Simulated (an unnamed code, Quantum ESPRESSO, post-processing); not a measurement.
# Ca(100), 5 layers: capacitance across a vacuum gap, part 4 of 6

Aim: potential against charge for Ca(100), 5 layers facing a metal electrode, and the capacitance that follows.

Quantum ESPRESSO 7.5; plane-wave DFT, PBEsol, GBRV ultrasoft pseudopotentials; geometry by the unnamed code with PAW datasets.

So far. Step 6 (SCF with pw.x: charge 0.0234 e): The electrode's potential over the Fermi level goes from 2.797 to 3.817 eV, the far face's from 2.814 to 2.821 eV. Step 7 (Ground state: charge 0.0467 e): The electrode's potential over the Fermi level goes from 3.817 to 4.876 eV, the far face's from 2.821 to 2.822 eV.

### Step 8. SCF with pw.x: charge 0.0934 e

File q5.in:

```
&control
  prefix = 'q5'
  outdir = './out'
  pseudo_dir = './pseudo'
  calculation = 'scf'
  tprnfor = .true.
/
&system
  ibrav = 0
  nat = 5
  ntyp = 1
  ecutwfc = 40
  ecutrho = 200
  occupations = 'smearing'
  smearing = 'mv'
  degauss = 0.02
  assume_isolated = 'esm'
  esm_bc = 'bc3'
  tot_charge = 0.0934
/
&electrons
  conv_thr = 1e-08
  mixing_beta = 0.4
  electron_maxstep = 120
  mixing_mode = 'local-TF'
  startingpot = 'file'
/
ATOMIC_SPECIES
  Ca  40.0780  ca_pbesol_v1.uspp.F.UPF
CELL_PARAMETERS angstrom
  3.94565583900000 0.00000000000000 0.00000000000000
  0.00000000000000 3.94565583900000 0.00000000000000
  0.00000000000000 0.00000000000000 26.16000000000000
ATOMIC_POSITIONS crystal
  Ca  0.000000000000 0.000000000000 -0.151932552594
  Ca  0.500000000000 0.500000000000 -0.045281176394
  Ca  0.000000000000 0.000000000000 0.061370199706
  Ca  0.500000000000 0.500000000000 0.165391754306
  Ca  -0.000000000000 0.000000000000 0.266611451677
K_POINTS automatic
  8 8 1 0 0 0
```

Run with:

```sh
> cp -r out/q4.save out/q5.save
> OMP_NUM_THREADS=1 mpirun -n 4 pw.x -nk 4 -in q5.in > q5.out
```

What it wrote:

```text
[banner, memory and clock lines left out]
Program PWSCF v.7.5 starts
[...]
Message from routine setup:
[...]
number of electrons       =        49.91
     number of Kohn-Sham states=           30
     kinetic-energy cutoff     =      40.0000  Ry
     charge density cutoff     =     200.0000  Ry
[...]
number of k points=    15  Marzari-Vanderbilt smearing, width (Ry)=  0.0200
[...]
Dense  grid:   131387 G-vectors     FFT dimensions: (  36,  36, 225)
[...]
The initial density is read from file :
[...]
negative rho (up, down):  1.317E-05 0.000E+00
     Starting wfcs are   50 randomized atomic wfcs
[...]
negative rho (up, down):  3.133E-03 0.000E+00
[...]
estimated scf accuracy    <      12.32055850 Ry
[...]
negative rho (up, down):  2.154E-03 0.000E+00
[...]
estimated scf accuracy    <       1.92281431 Ry
[...]
estimated scf accuracy    <       1.05180559 Ry
[...]
negative rho (up, down):  5.685E-04 0.000E+00
[...]
estimated scf accuracy    <       3.07933169 Ry
[...]
negative rho (up, down):  1.890E-04 0.000E+00
[...]
estimated scf accuracy    <       0.06593531 Ry
[...]
estimated scf accuracy    <       0.04902578 Ry
[...]
estimated scf accuracy    <       0.02454313 Ry
[...]
estimated scf accuracy    <       0.18828363 Ry
[...]
estimated scf accuracy    <       0.26774213 Ry
[...]
negative rho (up, down):  1.202E-08 0.000E+00
[...]
estimated scf accuracy    <       0.23925660 Ry
[...]
negative rho (up, down):  2.503E-08 0.000E+00
[...]
estimated scf accuracy    <       0.90078580 Ry
[...]
estimated scf accuracy    <       0.51150090 Ry
[...]
estimated scf accuracy    <       0.08745728 Ry
[...]
estimated scf accuracy    <       0.01972507 Ry
[...]
negative rho (up, down):  3.625E-07 0.000E+00
[...]
estimated scf accuracy    <       0.01456794 Ry
[...]
estimated scf accuracy    <       0.00604504 Ry
[...]
negative rho (up, down):  3.795E-07 0.000E+00
[...]
estimated scf accuracy    <       0.02445544 Ry
[...]
estimated scf accuracy    <       0.01329399 Ry
[...]
estimated scf accuracy    <       0.02202723 Ry
[...]
estimated scf accuracy    <       0.01233054 Ry
[...]
estimated scf accuracy    <       0.01657317 Ry
[...]
estimated scf accuracy    <       0.00938072 Ry
[...]
estimated scf accuracy    <       0.01044890 Ry
[...]
estimated scf accuracy    <       0.01017704 Ry
[...]
negative rho (up, down):  2.816E-03 0.000E+00
[...]
estimated scf accuracy    <       0.00300589 Ry
[...]
negative rho (up, down):  1.411E-03 0.000E+00
[...]
estimated scf accuracy    <       0.00251336 Ry
[...]
negative rho (up, down):  1.142E-04 0.000E+00
[...]
estimated scf accuracy    <       0.00084593 Ry
[...]
negative rho (up, down):  1.047E-05 0.000E+00
[...]
estimated scf accuracy    <       0.00015237 Ry
[...]
negative rho (up, down):  5.079E-05 0.000E+00
[...]
estimated scf accuracy    <       0.00003007 Ry
[...]
negative rho (up, down):  4.734E-07 0.000E+00
[...]
estimated scf accuracy    <       0.00004154 Ry
[...]
negative rho (up, down):  2.467E-04 0.000E+00
[...]
estimated scf accuracy    <       0.00004431 Ry
[...]
negative rho (up, down):  3.139E-05 0.000E+00
[...]
estimated scf accuracy    <       0.00002852 Ry
[...]
negative rho (up, down):  3.207E-05 0.000E+00
[...]
estimated scf accuracy    <       0.00000547 Ry
[...]
negative rho (up, down):  1.734E-05 0.000E+00
[...]
estimated scf accuracy    <       0.00000607 Ry
[...]
negative rho (up, down):  2.276E-05 0.000E+00
[...]
estimated scf accuracy    <       0.00000776 Ry
[...]
negative rho (up, down):  7.049E-05 0.000E+00
[...]
estimated scf accuracy    <       0.00000638 Ry
[...]
negative rho (up, down):  4.503E-05 0.000E+00
[...]
estimated scf accuracy    <       0.00000451 Ry
[...]
negative rho (up, down):  4.669E-05 0.000E+00
[...]
estimated scf accuracy    <       0.00000255 Ry
[...]
negative rho (up, down):  3.048E-05 0.000E+00
[...]
estimated scf accuracy    <       0.00000311 Ry
[...]
negative rho (up, down):  2.221E-05 0.000E+00
[...]
estimated scf accuracy    <       0.00000099 Ry
[...]
negative rho (up, down):  2.466E-05 0.000E+00
[...]
estimated scf accuracy    <       0.00000006 Ry
[...]
negative rho (up, down):  2.267E-05 0.000E+00
[...]
estimated scf accuracy    <       0.00000004 Ry
[...]
negative rho (up, down):  2.191E-05 0.000E+00
[...]
estimated scf accuracy    <       0.00000001 Ry
[...]
negative rho (up, down):  1.990E-05 0.000E+00
[...]
estimated scf accuracy    <       0.00000004 Ry
[...]
negative rho (up, down):  1.875E-05 0.000E+00
[...]
the Fermi energy is    -7.1052 ev
!    total energy              =    -374.11408342 Ry
     estimated scf accuracy    <          8.9E-10 Ry
     smearing contrib. (-TS)   =      -0.00179989 Ry
     internal energy E=F+TS    =    -374.11228352 Ry
[...]
one-electron contribution =  -20000.07664593 Ry
     hartree contribution      =    9978.97883690 Ry
     xc contribution           =     -58.02331803 Ry
     ewald contribution        =    9705.00884354 Ry
     convergence has been achieved in  45 iterations
     negative rho (up, down):  1.875E-05 0.000E+00
[...]
Total force =     0.008009     Total SCF correction =     0.000085
[...]
```

Read from the output:

* Fermi energy: -7.105 eV
* vacuum line at the lower end of the cell, over the Fermi level: 2.821 eV
* slope of the potential above: 1.086 eV/Å
* vacuum line at the upper end of the cell, over the Fermi level: 7.105 eV

The electrode's potential over the Fermi level goes from 4.876 to 7.105 eV, the far face's from 2.822 to 2.821 eV.

Gauss's law asks for a slope of 180.95 q/A = 1.086 eV/Å in the gap; the run gives 1.086.

Each curve counts from the Fermi level of its own run.

The potential energy (potential at -0.0467 e) oscillates, so the rows of the table below give means over windows of 2.79 Å about each position, cut where the curve ends. Its maxima inside the range that stand out by 2 % of the span (Å: eV): -2.6: 0.892, 0.2: 0.821, 3.0: 0.626, 5.6: 0.490, 9.7: 2.47. Its minima: -4.0: -9.48, -1.2: -9.12, 1.6: -9.11, 4.3: -9.04, 7.0: -9.46.

The runs together. Table of potential energy by z; means over each step:

```
 z (Å)  potential at -0.0467 e (eV)  potential at -0.0234 e (eV)  potential at 0 e (eV)  potential at 0.0234 e (eV)  potential at 0.0467 e (eV)  potential at 0.0934 e (eV)
-11.62                         2.83                         2.82                   2.81                        2.82                        2.82                        2.82
 -8.84                         2.81                         2.81                   2.81                        2.81                        2.81                        2.81
 -6.05                         1.65                         1.65                   1.64                        1.65                        1.65                        1.65
 -3.26                        -3.29                        -3.29                  -3.29                       -3.29                       -3.29                       -3.29
 -0.47                        -3.13                        -3.13                  -3.13                       -3.13                       -3.13                       -3.12
  2.32                        -3.26                        -3.26                  -3.26                       -3.26                       -3.26                       -3.26
  5.11                        -3.44                        -3.43                  -3.43                       -3.42                       -3.42                       -3.41
  7.90                        -2.35                        -2.36                  -2.37                       -2.38                       -2.38                       -2.37
 10.69                         2.11                         2.39                   2.73                        3.12                        3.55                        4.50
```

### Step 9. Potential against charge, and the capacitance

Numbers from this step:

| Quantity | Value |
| --- | --- |
| mean capacitance (straight-line fit) | 2.331 μF/cm² |
| effective gap ε₀/C | 3.798 Å |

Electrode's potential less the Fermi level against charge of the slab:

```
charge of the slab (1e13 e/cm²)  electrode's potential less the Fermi level (eV)
                          -3.00                                            0.950
                          -1.50                                             1.83
                           0.00                                             2.80
                           1.50                                             3.82
                           3.00                                             4.88
                           6.00                                             7.11
```

Table of differential capacitance by charge of the slab:

```
charge of the slab (1e13 e/cm²)  differential capacitance (μF/cm²)
                          -2.25                               2.72
                          -0.75                               2.50
                           0.75                               2.36
                           2.25                               2.26
                           4.50                               2.16
```

### Step 10. SCF with pw.x: constant Fermi level -5.5 eV

GC-SCF turns the question round: the Fermi level is set (gcscf_mu, against the electrode) and the charge is found.

mu0.in is the input of step 8 with these lines changed:

```diff
@@ -1,3 +1,3 @@
 &control
-  prefix = 'q5'
+  prefix = 'mu0'
   outdir = './out'
@@ -18,10 +18,14 @@
   esm_bc = 'bc3'
-  tot_charge = 0.0934
+  lgcscf = .true.
+  gcscf_mu = -5.5
+  gcscf_conv_thr = 0.001
 /
 &electrons
-  conv_thr = 1e-08
-  mixing_beta = 0.4
-  electron_maxstep = 120
-  mixing_mode = 'local-TF'
-  startingpot = 'file'
+  conv_thr = 1e-09
+  mixing_beta = 0.2
+  electron_maxstep = 160
+  mixing_mode = 'TF'
+  diagonalization = 'rmm-davidson'
+  diago_rmm_conv = .false.
+  diago_full_acc = .true.
 /
```

Run with:

```sh
> OMP_NUM_THREADS=1 mpirun -n 4 pw.x -nk 4 -in mu0.in > mu0.out
```

What it wrote:

```text
[banner, memory and clock lines left out]
Program PWSCF v.7.5 starts
[citation notice left out]

[...]
Message from routine iosys:
[...]
Message from routine setup:
[...]
bravais-lattice index     =            0
     lattice parameter (alat)  =       7.4562  a.u.
     unit-cell volume          =    2748.3545 (a.u.)^3
     number of atoms/cell      =            5
     number of atomic types    =            1
     number of electrons       =        50.00
     number of Kohn-Sham states=           30
     kinetic-energy cutoff     =      40.0000  Ry
     charge density cutoff     =     200.0000  Ry
     scf convergence threshold =      1.0E-09
     mixing beta               =       0.2000
     number of iterations used =            8  TF        mixing
     Exchange-correlation= SLA  PW   PSX  PSC
                           (   1   4  10   8   0   0   0)

     Effective Screening Medium Method
     Boundary Conditions: Vacuum-Slab-Metal
     total charge in unit cell        =   0.0000
     grid points for fit at edges     =        4

     >>>>> Grand-Canonical SCF is activated <<<<<
     Initial Total Charge  =     0.000000 e
     Target Fermi Energy   =    -5.500000 eV
     Thr. of Fermi Energy  =     0.001000 eV
     Wave-shift of Kerker  =     0.400000 bohr^-1
     Wave-shift of Hartree =     1.500000 bohr^-1
     Mixing Rate of Fermi  =     0.050000

[...]
PseudoPot. # 1 for Ca read from file:
     ./pseudo/ca_pbesol_v1.uspp.F.UPF
     Pseudo is Ultrasoft + core correction, Zval = 10.0
     Generated by new atomic code, or converted to UPF format
     Using radial grid of  845 points,  6 beta functions with:
                l(1) =   0
                l(2) =   0
                l(3) =   1
                l(4) =   1
                l(5) =   2
                l(6) =   2
     Q(r) pseudized with  8 coefficients,  rinner =    1.500   1.500   1.500
                                                       1.500   1.500

     atomic species   valence    mass     pseudopotential
     Ca               10.00    40.07800     Ca( 1.00)

      8 Sym. Ops. (no inversion) found

[...]
number of k points=    15  Marzari-Vanderbilt smearing, width (Ry)=  0.0200
[...]
Dense  grid:   131387 G-vectors     FFT dimensions: (  36,  36, 225)

     Smooth grid:    93779 G-vectors     FFT dimensions: (  32,  32, 200)

     Initial potential from superposition of free atoms

     starting charge      49.9741, renormalised to      50.0000

     negative rho (up, down):  1.854E-05 0.000E+00
     Starting wfcs are   50 randomized atomic wfcs

     Self-consistent Calculation

     iteration #  1     ecut=    40.00 Ry     beta= 0.20
     Davidson diagonalization with overlap
     ethr =  1.00E-05,  avg # of iterations = 67.7

     total energy              =    -374.17173976 Ry
     estimated scf accuracy    <       0.02073813 Ry

     total charge of GC-SCF    =       0.00389283 e
     the Fermi energy          =      -5.03020515 eV
                        (error :       0.46979485 eV)

     iteration #  2     ecut=    40.00 Ry     beta= 0.20
[...]
negative rho (up, down):  3.918E-07 0.000E+00

[...]
total energy              =    -374.16649544 Ry
     estimated scf accuracy    <       0.01426216 Ry

     total charge of GC-SCF    =       0.00657649 e
     the Fermi energy          =      -5.10326622 eV
                        (error :       0.39673378 eV)

     iteration #  3     ecut=    40.00 Ry     beta= 0.20
     RMM-DIIS diagonalization
     c_bands:  2 eigenvalues not converged
[...]
negative rho (up, down):  2.967E-07 0.000E+00

[...]
total energy              =    -374.16074016 Ry
     estimated scf accuracy    <       0.01002677 Ry

     total charge of GC-SCF    =       0.01375655 e
     the Fermi energy          =      -4.72481484 eV
                        (error :       0.77518516 eV)

     iteration #  4     ecut=    40.00 Ry     beta= 0.20
     RMM-DIIS diagonalization
[...]
negative rho (up, down):  1.150E-06 0.000E+00

[...]
total energy              =    -374.14726962 Ry
     estimated scf accuracy    <       0.00838462 Ry

     total charge of GC-SCF    =       0.02728880 e
     the Fermi energy          =      -5.25982330 eV
                        (error :       0.24017670 eV)

     iteration #  5     ecut=    40.00 Ry     beta= 0.20
[...]
negative rho (up, down):  4.255E-07 0.000E+00

[...]
total energy              =    -374.16183710 Ry
     estimated scf accuracy    <       0.00341051 Ry

     total charge of GC-SCF    =       0.03078829 e
     the Fermi energy          =      -5.20901525 eV
                        (error :       0.29098475 eV)

     iteration #  6     ecut=    40.00 Ry     beta= 0.20
     RMM-DIIS diagonalization
[...]
total energy              =    -374.16787403 Ry
     estimated scf accuracy    <       0.00095221 Ry

     total charge of GC-SCF    =       0.03453249 e
     the Fermi energy          =      -5.36693134 eV
                        (error :       0.13306866 eV)

[...]
iteration # 28     ecut=    40.00 Ry     beta= 0.20
     RMM-DIIS diagonalization
[...]
negative rho (up, down):  2.535E-06 0.000E+00

[...]
total energy              =    -374.15394899 Ry
     estimated scf accuracy    <          5.6E-09 Ry

     total charge of GC-SCF    =       0.06002918 e
     the Fermi energy          =      -5.50042683 eV
                        (error :       0.00042683 eV)

     iteration # 29     ecut=    40.00 Ry     beta= 0.20
     RMM-DIIS diagonalization
[...]
negative rho (up, down):  7.850E-06 0.000E+00

[...]
total energy              =    -374.15402909 Ry
     estimated scf accuracy    <          2.4E-09 Ry

     total charge of GC-SCF    =       0.06001229 e
     the Fermi energy          =      -5.49991411 eV
                        (error :       0.00008589 eV)

     iteration # 30     ecut=    40.00 Ry     beta= 0.20
[...]
negative rho (up, down):  6.985E-06 0.000E+00

[...]
total energy              =    -374.15413201 Ry
     estimated scf accuracy    <          1.3E-09 Ry

     total charge of GC-SCF    =       0.05999528 e
     the Fermi energy          =      -5.49978516 eV
                        (error :       0.00021484 eV)

     iteration # 31     ecut=    40.00 Ry     beta= 0.20
     RMM-DIIS diagonalization
[...]
negative rho (up, down):  1.483E-05 0.000E+00

[...]
End of self-consistent calculation

          k = 0.0000 0.0000 0.0000 ( 11803 PWs)   bands (ev):

   -48.0230 -47.9571 -47.3811 -47.3659 -47.2457 -29.1145 -29.0548 -29.0106
   -29.0106 -28.9487 -28.9487 -28.4716 -28.4133 -28.4133 -28.4093 -28.3859
   -28.3859 -28.3075 -28.2748 -28.2748  -9.3412  -8.8953  -8.1520  -7.2127
    -6.3364  -5.0284  -4.9196  -4.7720  -4.6707  -4.3837

          k = 0.0000 0.1250 0.0000 ( 11787 PWs)   bands (ev):

   -48.0224 -47.9566 -47.3803 -47.3655 -47.2451 -29.1136 -29.0539 -29.0202
   -29.0098 -28.9584 -28.9479 -28.4695 -28.4290 -28.4116 -28.4041 -28.3957
   -28.3858 -28.3066 -28.2840 -28.2742  -9.1694  -8.7291  -7.9936  -7.0631
    -6.1950  -4.9786  -4.9217  -4.7881  -4.6316  -4.4170

[...]
the Fermi energy is    -5.4997 ev

!    total energy              =    -374.15400206 Ry
     estimated scf accuracy    <          9.7E-10 Ry

!    total charge of GC-SCF    =       0.06008686 e
     smearing contrib. (-TS)   =      -0.00175425 Ry
     internal energy E=F+TS    =    -374.15224781 Ry

     The total energy is F=E-TS. E is the sum of the following terms:
     one-electron contribution =  -20005.95910859 Ry
     hartree contribution      =    9984.85444715 Ry
     xc contribution           =     -58.03214024 Ry
     ewald contribution        =    9705.00884354 Ry
     pot.stat. contrib. (-muN) =      -0.02428967 Ry

     convergence has been achieved in  31 iterations

     negative rho (up, down):  1.483E-05 0.000E+00

     Forces acting on atoms (cartesian axes, Ry/au):

     atom    1 type  1   force =     0.00000000    0.00000000    0.00721770
     atom    2 type  1   force =     0.00000000    0.00000000   -0.00268706
     atom    3 type  1   force =     0.00000000    0.00000000   -0.00194941
     atom    4 type  1   force =     0.00000000    0.00000000    0.00002222
     atom    5 type  1   force =     0.00000000    0.00000000   -0.00171817

     Total force =     0.008128     Total SCF correction =     0.000334

[...]
```

Numbers from this step:

| Property | Result |
| --- | --- |
| Fermi energy | -5.500 eV |
| charge found by GC-SCF | 0.06009 e |
| vacuum line at the lower end of the cell, over the Fermi level | 2.816 eV |
| slope of the potential above | 0.6991 eV/Å |
| vacuum line at the upper end of the cell, over the Fermi level | 5.500 eV |

The potential energy, planar mean oscillates, so the rows of the table below give means over windows of 2.79 Å about each position, cut where the curve ends. Its maxima inside the range that stand out by 2 % of the span (Å: eV): -2.6: 0.888, 0.2: 0.824, 3.0: 0.637, 5.7: 0.508. Its minima: -4.0: -9.48, -1.2: -9.12, 1.6: -9.12, 4.3: -9.02, 7.0: -9.45.

Electrostatic potential energy of an electron; zero at the Fermi level. The potential energy, planar mean by z; means over each step:

```csv
z (Å),"potential energy, planar mean (eV)"
-11.62,2.82
-8.84,2.81
-6.05,1.65
-3.26,-3.29
-0.47,-3.13
2.32,-3.26
5.11,-3.42
7.90,-2.38
10.69,3.81
```

Gauss's law asks for a slope of 180.95 q/A = 0.698 eV/Å in the gap; the run gives 0.699.

(Continued in part 5 of 6.)

[Logs are printed without paths, hosts, clocks, repeated set-up lines and the standing remarks that a program may print on its own settings, such as how far it seeks lower states.]

[Hosts, paths, dates, database ids (printed as entryN), source tags and the programs' standing remarks are cut or masked in the printed files.]

[Maps of the electrostatic potential energy from the unnamed code leave out the sawtooth potential of an applied field or a dipole correction, so their vacuum need not be flat; planar profiles and work functions include it.]
